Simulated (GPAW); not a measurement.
# Te K-edge XANES of zinc-blende (ZnTe)₁₋ₓ(CdTe)ₓ at x = 0.875

What does the Te K edge look like in zinc-blende (ZnTe)₁₋ₓ(CdTe)ₓ at x = 0.875?

Main program and level: GPAW 26.7.0; X-ray absorption from dipole matrix elements to empty bands, plane-wave PAW PBE.

## Step 1: Set-up

The cell holds 16 atoms: 1 Zn, 8 Te and 7 Cd. Its edges and angles: a = 9.099 Å, b = 9.099 Å, c = 9.099 Å, α = 60.0°, β = 60.0°, γ = 60.0°. 16-atom zinc-blende cell, 7 of 8 Zn sites taken by Cd at random, lattice constants typed for the ends and interpolated (Vegard).

## Step 2: Relaxation

Bond lengths around the absorber set the edge shape, so the atoms are relaxed before any spectrum.

Contents of relax.py:

```python
import numpy as np
from ase import Atoms
from ase.parallel import parprint, paropen
from gpaw import GPAW, PW, FermiDirac, Mixer, MixerDif, setup_paths
from ase.optimize import BFGS

atoms = Atoms('ZnTeCdTeCdTeCdTeCdTeCdTeCdTeCdTe',
    cell=[[0, 6.433875, 6.433875],
     [6.433875, 0, 6.433875],
     [6.433875, 6.433875, 0]],
    scaled_positions=[[0.999838, 0.999403, 0.99963],
     [0.125206, 0.124533, 0.123284],
     [0.000358, 0.999155, 0.501611],
     [0.125957, 0.1252, 0.624562],
     [0.001177, 0.502384, 0.998174],
     [0.126201, 0.62576, 0.124534],
     [0.99948, 0.500305, 0.501734],
     [0.125738, 0.627775, 0.622273],
     [0.499628, 0.003318, 0.997879],
     [0.626404, 0.126111, 0.123372],
     [0.502238, 0.997005, 0.501336],
     [0.627509, 0.127388, 0.623968],
     [0.500804, 0.500641, 0.997504],
     [0.625388, 0.624226, 0.123884],
     [0.497895, 0.499725, 0.49876],
     [0.626551, 0.623213, 0.623579]],
    pbc=True)
atoms.calc = GPAW(legacy_gpaw=True, mode=PW(400, force_complex_dtype=True), xc='PBE', setups={},
    kpts={'size': (3, 3, 3), 'gamma': True}, occupations=FermiDirac(0.08),
    charge=0, mixer=Mixer(0.1, 5, 50), maxiter=150,
    convergence={'density': 0.0001, 'eigenstates': 1e-6}, txt='relax.txt')
steps = []
opt = BFGS(atoms, logfile='-')
opt.attach(lambda: steps.append([atoms.get_potential_energy(), float(np.linalg.norm(atoms.get_forces(), axis=1).max())]))
done = opt.run(fmax=0.05, steps=30)
out = dict(done=bool(done), steps=steps, frac=atoms.get_scaled_positions().tolist())
import json
with paropen('out.json', 'w') as f:
    json.dump(out, f)
```

Command:

```console
$ OMP_NUM_THREADS=1 mpirun -n 4 gpaw python relax.py
```

Numbers of over 12 decimals in the logs are rounded to 6 here.

Log:

```text
Input parameters:
  convergence: {density: 0.0001,
                eigenstates: 1e-06}
  kpts: {gamma: True,
         size: (3, 3, 3)}
  maxiter: 150
  mixer: {backend: pulay,
          beta: 0.1,
          method: separate,
          nmaxold: 5,
          weight: 50}
  mode: {ecut: 400.0,
         force_complex_dtype: True,
         name: pw}
  occupations: {fixmagmom: False,
                name: fermi-dirac,
[...]
Forces in eV/Ang:
[...]
14 Cd    0.00740    0.00652    0.00551
 15 Te    0.02539    0.02277    0.02834
Step     Time          Energy          fmax
BFGS:    0 03:16:05      -39.560014        0.747571
BFGS:    1 03:16:30      -39.590959        0.689594
BFGS:    2 03:17:10      -39.723408        0.183352
BFGS:    3 03:17:38      -39.730001        0.123793
[...]
BFGS:    8 03:19:45      -39.736852        0.052207
BFGS:    9 03:20:02      -39.737386        0.044344
[key lines of the parts left out:]
Converged after 4 iterations.
Dipole moment: (-41.606398, -41.817251, -42.725410) |e|*Ang
Free energy:    -39.737386
Fermi level: 4.22333
```

Wall time 5.1 min (4 MPI ranks of AMD EPYC 7R13 (Zen 3), shared host); peak memory 0.43 GiB.

In 9 steps the energy fell by 177 meV (energies extrapolated to zero smearing) and the largest force to 0.044 eV/Å. Atom 4 (Te; the text counts from 1, the script from 0) is among those that moved most, by 0.12 Å.

## Step 3: Ground state of the crystal

The ground state comes first: it tells whether the system has a gap, which decides how the excited electron is treated.

Contents of scf.py:

```python
import numpy as np
from ase import Atoms
from ase.parallel import parprint, paropen
from gpaw import GPAW, PW, FermiDirac, Mixer, MixerDif, setup_paths
from gpaw.test import gen
setup_paths.insert(0, '.')
gen('Te', name='nch1s', xcname='PBE', corehole=(1, 0, 0), write_xml=True)
from gpaw.mpi import world
world.barrier()

atoms = Atoms('ZnTeCdTeCdTeCdTeCdTeCdTeCdTeCdTe',
    cell=[[0, 6.433875, 6.433875],
     [6.433875, 0, 6.433875],
     [6.433875, 6.433875, 0]],
    scaled_positions=[[0.0002098, 0.0000048, 0.9993618],
     [0.1198065, 0.1206534, 0.1186357],
     [0.0026216, 0.0027665, 0.4974435],
     [0.1216177, 0.1195913, 0.6402886],
     [0.0021022, 0.4994144, 0.0008495],
     [0.120472, 0.6407847, 0.1196984],
     [0.001827, 0.498458, 0.4988017],
     [0.1249968, 0.6262752, 0.6242393],
     [0.4983961, 0.0028034, 0.0007171],
     [0.641028, 0.1199841, 0.1196776],
     [0.5007656, 0.0000858, 0.4988153],
     [0.6260486, 0.1257623, 0.6242556],
     [0.499512, 0.4989771, 0.9997641],
     [0.6256812, 0.626078, 0.1228662],
     [0.4996587, 0.5005148, 0.4973952],
     [0.625572, 0.6240572, 0.6234072]],
    pbc=True)
atoms.calc = calc = GPAW(legacy_gpaw=True, mode=PW(400, force_complex_dtype=True), xc='PBE', setups={1: 'nch1s'},
    kpts={'size': (2, 2, 2), 'gamma': True}, occupations=FermiDirac(0.05),
    charge=0, mixer=Mixer(0.1, 5, 50), maxiter=150,
    convergence={'density': 0.0001, 'eigenstates': 1e-6}, txt='scf.txt')
energy = atoms.get_potential_energy() + calc.get_reference_energy()
ef = calc.get_fermi_level()
out = dict(energy=energy, fermi=ef, forces=atoms.get_forces().tolist())
parprint(f'all-electron energy {energy:.4f} eV, Fermi level {ef:.4f} eV')
ev = np.array([[calc.get_eigenvalues(k, s) for k in range(len(calc.get_ibz_k_points()))] for s in range(calc.get_number_of_spins())])
out['homo'], out['lumo'], out['counts'] = ev[ev < ef].max(), ev[ev > ef].min(), sorted(set((ev < ef).sum((0, 2)).tolist()))
out['filled'] = (ev[:, 0] < ef).sum(1).tolist()
import json
with paropen('out.json', 'w') as f:
    json.dump(out, f)
```

Command:

```console
$ OMP_NUM_THREADS=1 mpirun -n 4 gpaw python scf.py
```

Log:

```text
Input parameters:
  convergence: {density: 0.0001,
                eigenstates: 1e-06}
  kpts: {gamma: True,
         size: (2, 2, 2)}
  maxiter: 150
  mixer: {backend: pulay,
          beta: 0.1,
          method: separate,
          nmaxold: 5,
          weight: 50}
  mode: {ecut: 400.0,
         force_complex_dtype: True,
         name: pw}
  occupations: {fixmagmom: False,
                name: fermi-dirac,
                width: 0.05}
  setups: {1: nch1s}
  xc: PBE

Initialize ...

[... PAW data sets ...]

Reference energy: -2592398.623963  # eV

Spin-paired calculation

[... convergence settings ...]
Symmetries present (total): 1
  [... symmetry matrices ...]

8 k-points: 2 x 2 x 2 Monkhorst-Pack grid + [1/4,1/4,1/4]
8 k-points in the irreducible part of the Brillouin zone
       k-points in crystal coordinates                weights
   0:     0.00000000    0.00000000    0.00000000          1/8
   1:     0.00000000    0.00000000    0.50000000          1/8
   2:     0.00000000    0.50000000    0.00000000          1/8
   3:     0.00000000    0.50000000    0.50000000          1/8
   4:     0.50000000    0.00000000    0.00000000          1/8
   5:     0.50000000    0.00000000    0.50000000          1/8
   6:     0.50000000    0.50000000    0.00000000          1/8
   7:     0.50000000    0.50000000    0.50000000          1/8

Wave functions: Plane wave expansion
  Cutoff energy: 400.000 eV
  Number of coefficients (min, max): 9640, 9721
  Pulay-stress correction: 0.000000 eV/Ang^3 (de/decut=0.000000)
  Using FFTW library
  Wavefunction extrapolation:
    Improved wavefunction reuse through dual PAW basis

Occupation numbers: Fermi-Dirac:
  width: 0.0500  # eV

Eigensolver
   Davidson(niter=2)

Densities:
  Coarse grid: 42*42*42 grid
  Fine grid: 84*84*84 grid
  Total Charge: 0.000000

Density mixing:
  Method: separate
  Backend: pulay
  Linear mixing parameter: 0.1
  old densities: 5
  Width of damping distribution: 1.1
  Damping of long wavelength oscillations: 50

[... Hamiltonian set-up ...]
Number of atoms: 16
Number of atomic orbitals: 104
Number of bands in calculation: 91
Number of valence electrons: 144
Bands to converge: occupied

... initialized

Initializing position-dependent things.

Density initialized from atomic densities
Creating initial wave functions:
  91 bands from LCAO basis set

                               Te
                     Te             Cd

                          Cd
                       Te
              Te
                             Te
                   CTe
         Cd             Cd

               Cd     Te
                          Zn
            Te   Cd

Atomic positions and initial magnetic moments

Positions:
   0 Zn     6.429800    6.431119    0.001381    ( 0.0000,  0.0000,  0.0000)
   1 Te     1.539556    1.534107    1.547089    ( 0.0000,  0.0000,  0.0000)
   2 Cd     3.218289    3.217356    0.034666    ( 0.0000,  0.0000,  0.0000)
   3 Te     4.888972    4.902010    1.551909    ( 0.0000,  0.0000,  0.0000)
   4 Cd     3.218635    0.018991    3.226695    ( 0.0000,  0.0000,  0.0000)
   5 Te     4.892853    1.545226    4.897830    ( 0.0000,  0.0000,  0.0000)
   6 Cd     6.416244    3.220982    3.218771    ( 0.0000,  0.0000,  0.0000)
[...]
13 Te     4.818613    4.816060    8.053662    ( 0.0000,  0.0000,  0.0000)
  14 Cd     6.420428    6.414920    6.434991    ( 0.0000,  0.0000,  0.0000)
  15 Te     8.026030    8.035776    8.039958    ( 0.0000,  0.0000,  0.0000)

Unit cell:
           periodic     x           y           z      points  spacing
  1. axis:    yes    0.000000    6.433875    6.433875    42     0.1769
  2. axis:    yes    6.433875    0.000000    6.433875    42     0.1769
  3. axis:    yes    6.433875    6.433875    0.000000    42     0.1769

  Lengths:   9.098873   9.098873   9.098873
  Angles:   60.000000  60.000000  60.000000

Effective grid spacing dv^(1/3) = 0.1930

iter:   1   -40.842575
iter:   2   -40.303817   -1.33  -1.25
iter:   3   -39.281170   -1.45  -1.32
iter:   4   -39.284140   -2.73  -1.61
iter:   5   -39.679622   -1.79  -1.64
iter:   6   -39.267228   -2.21  -1.99
iter:   7   -39.265965   -2.59  -2.50
iter:   8   -39.258304c  -3.89  -2.81
iter:   9   -39.257745c  -4.36  -3.19
iter:  10   -39.257677c  -4.71  -3.24
iter:  11   -39.257721c  -4.72  -3.49
iter:  12   -39.257626c  -5.86  -3.73
iter:  13   -39.257577c  -5.02  -3.75
iter:  14   -39.257554c  -6.21c -3.98
iter:  15   -39.257553c  -7.05c -4.22c

Converged after 15 iterations.

Dipole moment: (-41.475045, -41.685513, -42.591760) |e|*Ang

Energy contributions relative to reference atoms: (reference = -2592398.623963)

Kinetic:       +159.950469
Potential:     -145.152001
External:        +0.000000
XC:             -56.770185
Entropy (-ST):   -0.000185
Local:           +2.714255
SIC:             +0.000000
--------------------------
Free energy:    -39.257646
Extrapolated:   -39.257553

Showing only first 2 kpts
 Kpt  Band  Eigenvalues  Occupancy
  0    70      3.80300    1.99943
  0    71      3.80410    1.99942
  0    72      4.56441    0.00171
  0    73      5.54268    0.00000

  1    70      3.41546    2.00000
  1    71      3.41777    2.00000
  1    72      5.64010    0.00000
  1    73      5.89692    0.00000

Fermi level: 4.21131

Gap: 0.760 eV
Transition (v -> c):
  (s=0, k=0, n=71, [0.00, 0.00, 0.00]) -> (s=0, k=0, n=72, [0.00, 0.00, 0.00])
No difference between direct/indirect transitions

Forces in eV/Ang:
  0 Zn    0.00301    0.00192   -0.00065
  1 Te    0.00676    0.00846    0.00021
  2 Cd   -0.00068   -0.00370    0.00705
  3 Te   -0.00266   -0.00859    0.00194
  4 Cd   -0.00480    0.00578    0.00146
  5 Te   -0.00257    0.00422    0.00102
  6 Cd   -0.01087    0.00081    0.00518
[...]
13 Te   -0.00827   -0.01865    0.01637
 14 Cd    0.00775    0.00672    0.00393
 15 Te    0.01563    0.01538    0.00741
Scalar-relativistic atomic PBE calculation for Te (Tellurium, Z=52)
Core hole in 1s state (1s occupation: 2.0)
750 radial gridpoints.
|------------------------------------------------|
|------------------------------------------------|
[... the atom generator's iteration count ...]

Energy contributions:
-------------------------
Kinetic:    +7108.250787
XC:          -175.472212
Potential: -13723.711045
-------------------------
Total:      -6790.932470

state      eigenvalue         ekin         rmax
-----------------------------------------------
1s^2.0 : -1160.814298  1480.750456        0.018
2s^2.0 :  -178.080016   309.379001        0.101
2p^6.0 :  -160.017845   291.944121        0.081
3s^2.0 :   -35.440441    89.454795        0.293
3p^6.0 :   -29.546334    82.849566        0.286
3d^10.0:   -20.582915    75.521181        0.238
4s^2.0 :    -6.034797    24.833656        0.701
4p^6.0 :    -4.205216    21.277200        0.738
4d^10.0:    -1.530975    15.102676        0.811
5s^2.0 :    -0.554494     3.827682        1.795
5p^4.0 :    -0.218855     2.273928        2.171
-----------------------------------------------
(units: Bohr and Hartree)

Generating PAW setup
Kinetic energy of the core from tauc = 7310.467156875993
Cutoffs:
rc(s)=2.230
rc(p)=2.260
rc(d)=2.340
rc(vbar)=2.160
rc(comp)=2.160
rc(nct)=2.340

Kinetic energy of the core states: 7091.499712
Charge: 0.0
Core electrons: 46.0
Valence electrons: 6.0
Pseudo-core charge: 1.877763
Shape function alpha=2.143
Pseudo-electron charge 8.550409
state    eigenvalue         norm
--------------------------------
5s(2) :    -0.554494     1.250797
*s    :     0.445506
5p(4) :    -0.218855     1.042763
*p    :     0.781145
*d    :     0.000000
--------------------------------

Diagonalizing with gridspacing h=0.050

state   all-electron     PAW
-------------------------------
5s:      -0.554494    -0.557554
5p:      -0.218855    -0.220050
*d:                    0.032254
*f:                    0.070321
-------------------------------
all-electron energy -2592437.8815 eV, Fermi level 4.2113 eV
```

The job ended after 41 s (4 MPI ranks; peak memory 0.41 GiB).

The mesh shows a gap of 0.76 eV. The excited electron is kept all the same, so that all members of the series, with or without a gap, are treated alike.

## Step 4: Reference energy of the cell

The photon energy needs a difference of total energies, so the cell and mesh of the coming hole run are first run without a hole.

Edit scf.py of step 3 so:

```diff
@@ -32,3 +32,3 @@
 atoms.calc = calc = GPAW(legacy_gpaw=True, mode=PW(400, force_complex_dtype=True), xc='PBE', setups={1: 'nch1s'},
-    kpts={'size': (2, 2, 2), 'gamma': True}, occupations=FermiDirac(0.05),
+    kpts={'size': (3, 3, 3), 'gamma': True}, occupations=FermiDirac(0.02),
     charge=0, mixer=Mixer(0.1, 5, 50), maxiter=150,
```

Log:

```text
Input parameters:
  convergence: {density: 0.0001,
                eigenstates: 1e-06}
  kpts: {gamma: True,
         size: (3, 3, 3)}
  maxiter: 150
  mixer: {backend: pulay,
          beta: 0.1,
          method: separate,
          nmaxold: 5,
          weight: 50}
  mode: {ecut: 400.0,
         force_complex_dtype: True,
         name: pw}
  occupations: {fixmagmom: False,
                name: fermi-dirac,
[...]
5s(2) :    -0.554494     1.250797
*s    :     0.445506
5p(4) :    -0.218855     1.042763
*p    :     0.781145
*d    :     0.000000
--------------------------------

Diagonalizing with gridspacing h=0.050

state   all-electron     PAW
-------------------------------
5s:      -0.554494    -0.557554
5p:      -0.218855    -0.220050
*d:                    0.032254
*f:                    0.070321
-------------------------------
all-electron energy -2592438.3597 eV, Fermi level 4.1731 eV
[key lines of the parts left out:]
Converged after 14 iterations.
Dipole moment: (-41.602916, -41.813607, -42.721023) |e|*Ang
Free energy:    -39.735709
Fermi level: 4.17312
```

The job ended after 64 s (4 MPI ranks; peak memory 0.43 GiB; 4.3 min of CPU time).

Reference energy: -2592438.360 eV with the cores included.

[end of part 1 of 2]

[Banner, clock and machine lines of the logs are left out without a mark of their own.]

[Logs are printed without paths, hosts, clocks, repeated set-up lines and the standing remarks that a program may print on its own settings, such as how far it seeks lower states.]

[Hosts, paths, dates, database ids (printed as entryN), source tags and the programs' standing remarks are cut or masked in the printed files.]

[Lists of maxima count a maximum above −3 eV only where it reaches 4 % of the highest in the window and stands out from its surroundings by 2 % of it (1.5 % where it reaches 55 %); shoulders and weaker maxima are passed over, and of the rest the first, up to two pre-edge ones and the few strongest are named.]
